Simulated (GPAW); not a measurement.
# Conductance of a bithiophenedithiol junction between aluminium chains with its rings twisted by 60°

Turning one ring of a conjugated molecule against the next weakens the path for π electrons without changing the chemical composition. For someone designing a molecular wire or switch, the useful question is how much conductance a given twist costs. Here the molecule is bithiophenedithiol between two monatomic Al chains, and the twist is 60° about the bond joining the rings. The conductances of the flat and the perpendicular molecule are taken from a transport calculation, and a simple law supplies the value between them.

| quantity | symbol | value | unit | origin |
| --- | --- | --- | --- | --- |
| conductance of the flat molecule | $g(0)$ | 0.05274 | G₀ | computed [1] |
| conductance at a right angle | $g(90°)$ | 0.007317 | G₀ | computed [1] |
| twist angle | $\theta$ | 60 | ° | chosen condition |
| level of the transmission function | $\text{level}$ | PBE, dzp atomic-orbital basis | – | computed [1] |

[1] Computed: GPAW 26.7.0, PAW setups; Landauer transmission from Green's functions with principal layers (ASE), zero bias.

Constants: $G_0$ = 7.7481×10⁻⁵ S.

## A student's solution (contains a mistake)

> The π orbitals of the two rings meet through the p orbitals at the ends of the joining bond. When one ring is turned by $\theta$, their overlap falls as $\cos\theta$, so the π part of the conductance falls by the same factor:
>
> $$\cos 60^\circ = 0.5000$$
>
> The part that survives at a right angle, $g(90^\circ)$, does not depend on this overlap and is added:
>
> $$g = 0.007317 + (0.05274 - 0.007317)\times 0.5000 = 0.0300\ G_0$$

## Coupling is an amplitude, conductance is a probability

The overlap argument is right, and so is the separate treatment of the residual conductance. The mistake is to scale the conductance by $\cos\theta$. That factor belongs to the coupling, and the transmission contains the square of the coupling.

Continuing the twist past 90° would have exposed the error. There $\cos\theta$ is negative, so the student's π contribution becomes negative, and well before 180° the total conductance does too. The sign of a coupling also depends on which lobe of each p orbital is called positive, and no conductance can depend on that choice.

## From the joining bond to the cos²θ law

For coherent, elastic transport at zero bias, the conductance in units of $G_0$ is the transmission averaged over the thermal window around the Fermi level. For one path through the molecule,

$$T(E) = \Gamma_L\Gamma_R\,|\mathcal G_{LR}(E)|^2 ,$$

where $\Gamma_L$ and $\Gamma_R$ are the level broadenings due to the contacts and $\mathcal G_{LR}$ is the Green's function from one end of the molecule to the other.

A p orbital turned by $\theta$ about the bond has a component $\cos\theta$ along its former direction. Only this component couples to the p orbital of the other ring, so the coupling is $t\cos\theta$, with $t$ its value in the flat molecule. Dyson's equation then gives

$$\mathcal G_{LR} = \frac{\mathcal G_1\,t\cos\theta\,\mathcal G_2}{1 - \bar{\mathcal G}_1\bar{\mathcal G}_2\,t^2\cos^2\theta} .$$

Here $\mathcal G_1$ and $\mathcal G_2$ run through the separate rings from contact to joining bond, and $\bar{\mathcal G}_1$ and $\bar{\mathcal G}_2$ are the local functions at the two ends of that bond.

The first approximation is to set the denominator to one. This requires the Fermi level to be far from the molecular levels compared with the coupling between the rings. The second is that level positions and contacts do not change with the twist. Then $T\propto\cos^2\theta$ throughout the thermal window, and the average keeps the same factor.

Paths through σ orbitals, and paths that mix σ and π, still conduct at 90°. The third approximation is that they add to the π path without interference. Fixing the law at both ends gives

$$g(\theta) = g(90^\circ) + \left[g(0)-g(90^\circ)\right]\cos^2\theta .$$

## The working redone at 60°

The angular factor is

$$\cos\theta = \cos 60^\circ = 0.5000, \qquad \cos^2\theta = 0.5000^2 = 0.2500 .$$

If the π path were the only one, the conductance would be

$$g_\pi = g(0)\cos^2\theta = 0.05274\times 0.2500 = 0.0132\ G_0 .$$

The ratio between the flat and perpendicular molecules shows whether the other paths may be neglected:

$$\frac{g(0)}{g(90^\circ)} = \frac{0.05274}{0.007317} = 7.21 .$$

A pure π law would make this ratio infinite, so the floor must be kept:

$$g = 0.007317 + (0.05274-0.007317)\times 0.2500 = 0.0187\ G_0 .$$

The corresponding resistance is

$$R = \frac{1}{7.7481\times10^{-5}\ \mathrm{S}\times 0.0187} = 6.90\times10^{5}\ \Omega = 0.690\ \mathrm{M\Omega} .$$

The twist therefore leaves a little over a third of the flat molecule's conductance.

## What the full calculation says between the ends

The reference is the Green's-function transmission computed for each twisted geometry, at the same PBE level as the two input conductances.

full calculation against the twist (the reference) (computed: GPAW 26.7.0, PAW setups; Landauer transmission from Green's functions with principal layers (ASE), zero bias):

| θ (°) | g (G₀) |
| --- | --- |
| 0 | 0.0527 |
| 15.0 | 0.0496 |
| 45.0 | 0.0306 |
| 60.0 | 0.0202 |
| 75.0 | 0.0118 |
| 90.0 | 0.00732 |

| quantity | model | reference value | unit | model less reference |
| --- | --- | --- | --- | --- |
| conductance at 60°, π law with the floor | 0.0187 | 0.0202 (a) | G₀ | −0.0015 (−7.4 %) |

(a) Full calculation, as in [1].

Because the law is tied to this calculation at 0° and 90°, only its shape between those angles is tested. At 60° it is low by 0.0015 $G_0$, or 7.4 %. The pure π law is low by 0.0070 $G_0$, and the student's value is high by 0.0098 $G_0$, so the comparison clearly favours the squared cosine with a floor.

The student's 0.0300 $G_0$ is in fact the correct law's value at 45°, where $\cos^2\theta$ is one half. The full calculation gives 0.0306 $G_0$ there, so the law is slightly low at that angle too.

The neglected denominator cannot explain this. For two equivalent rings off resonance, $\bar{\mathcal G}_1\bar{\mathcal G}_2$ is positive, so the higher orders raise the flat molecule's conductance most and steepen the fall. A law fixed at both ends would then come out too high at 60°, not too low.

Interference could act in the right direction. If the π path and a residual path add in phase, their cross term falls more slowly than $\cos^2\theta$ and lifts the intermediate angles. It would have to supply the missing 0.0015 $G_0$ and also offset the higher orders. The full calculation does show interference at 60°: roughly 0.7 eV above the Fermi level the transmission has a lopsided resonance, raised on the side facing the Fermi level and followed by a dip on the far side. How much of the miss at the Fermi level comes from this is not separated here.

## The input that limits the accuracy

The limiting input is the flat-molecule conductance $g(0)$. At 60° the law reads

$$g = \tfrac14\,g(0) + \tfrac34\,g(90^\circ),$$

and the first term supplies about 70 % of the result. A 10 % change in $g(0)$ alone therefore changes $g$ by about 7 %.

The real doubt is much larger. PBE tends to place the molecule's frontier resonances too close to the Fermi level, which can make an off-resonant conductance too high by a factor of several. If $g(0)$ alone were three times too high, correcting it would roughly halve the result; if both inputs were, the result would fall to a third. The comparison above cannot reveal this error, because the reference shares it.

The absolute conductance and resistance thus describe this model junction, with its unrelaxed geometry and its narrow-band chain leads. In a real junction at room temperature the rings also librate, so a measurement would average $\cos^2\theta$ over a range of angles.

Wall times in the study that this comes from, which may hold more runs than are used here (GPAW, transmission, PBE, LCAO, Al3HC2S, 28 atoms, k-mesh 1×1×2, basis dzp, transverse mesh 1×1): 6 runs, 2.5 to 3.6 min each, on 1 thread of Intel Xeon Platinum 8488C (Sapphire Rapids), shared host.
